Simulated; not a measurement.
Computed results, one entry a study.

(MgO)2(TiC)2 [001] superlattice, started as rocksalt type: from the cell to its phonons. Symmetry: P4/nmm, No. 129, tetragonal system. Conventional cell: a = 2.972 Å, b = 2.972 Å, c = 8.624 Å, α = 90.00°, β = 90.00°, γ = 90.00°. C has 5 Ti at 2.10 to 2.12 Å and 1 Mg at 2.22 Å nearest. Nearest to Mg lie 5 O at 2.07 to 2.10 Å and 1 C at 2.22 Å. O has 5 Mg at 2.07 to 2.10 Å and 1 Ti at 2.21 Å nearest. Ti has 5 C at 2.10 to 2.12 Å and 1 O at 2.21 Å nearest. Farther neighbours and most contacts between anions are not listed. The calculation used DFT LDA, scalar-relativistic, plane waves, PAW, with cutoff 420 eV, 12×12×4 k-mesh, Methfessel-Paxton occupations, smearing width 0.2 eV in one of its runs. The space group after relaxation (within 0.01 Å) is P4/nmm, the volume per atom is 9.52 Å³ and the electronic character is no gap on this mesh. The highest optical mode at the zone centre (no LO-TO term) is 663 cm⁻¹, the lowest optical zone-centre mode is 184 cm⁻¹ and the imaginary modes at Γ (the only wavevector solved) are none. It took 4 runs, 65 s in all on 8 threads of Arm Neoverse V2, shared host (the runs of this entry). The structure is stable against zone-centre distortions, since no mode there is imaginary; runs at other wavevectors are not part of this account. The optical modes at Γ span 184 to 663 cm⁻¹. The structure was built from a prototype and need not be the compound's stable phase. This run has no spin polarisation, although Ti can carry a moment. With no gap, or one that is small against the smearing, the frequencies hang on the k mesh and the smearing, most of all near Kohn anomalies. The starting cell was built on a prototype and not taken from a measurement, so the phase need not exist. These are harmonic frequencies at zero temperature: anharmonic shifts, linewidths and thermal expansion are left out.

[Hosts, paths, dates, database ids (printed as entryN), source tags and the programs' standing remarks are cut or masked in the printed files.]
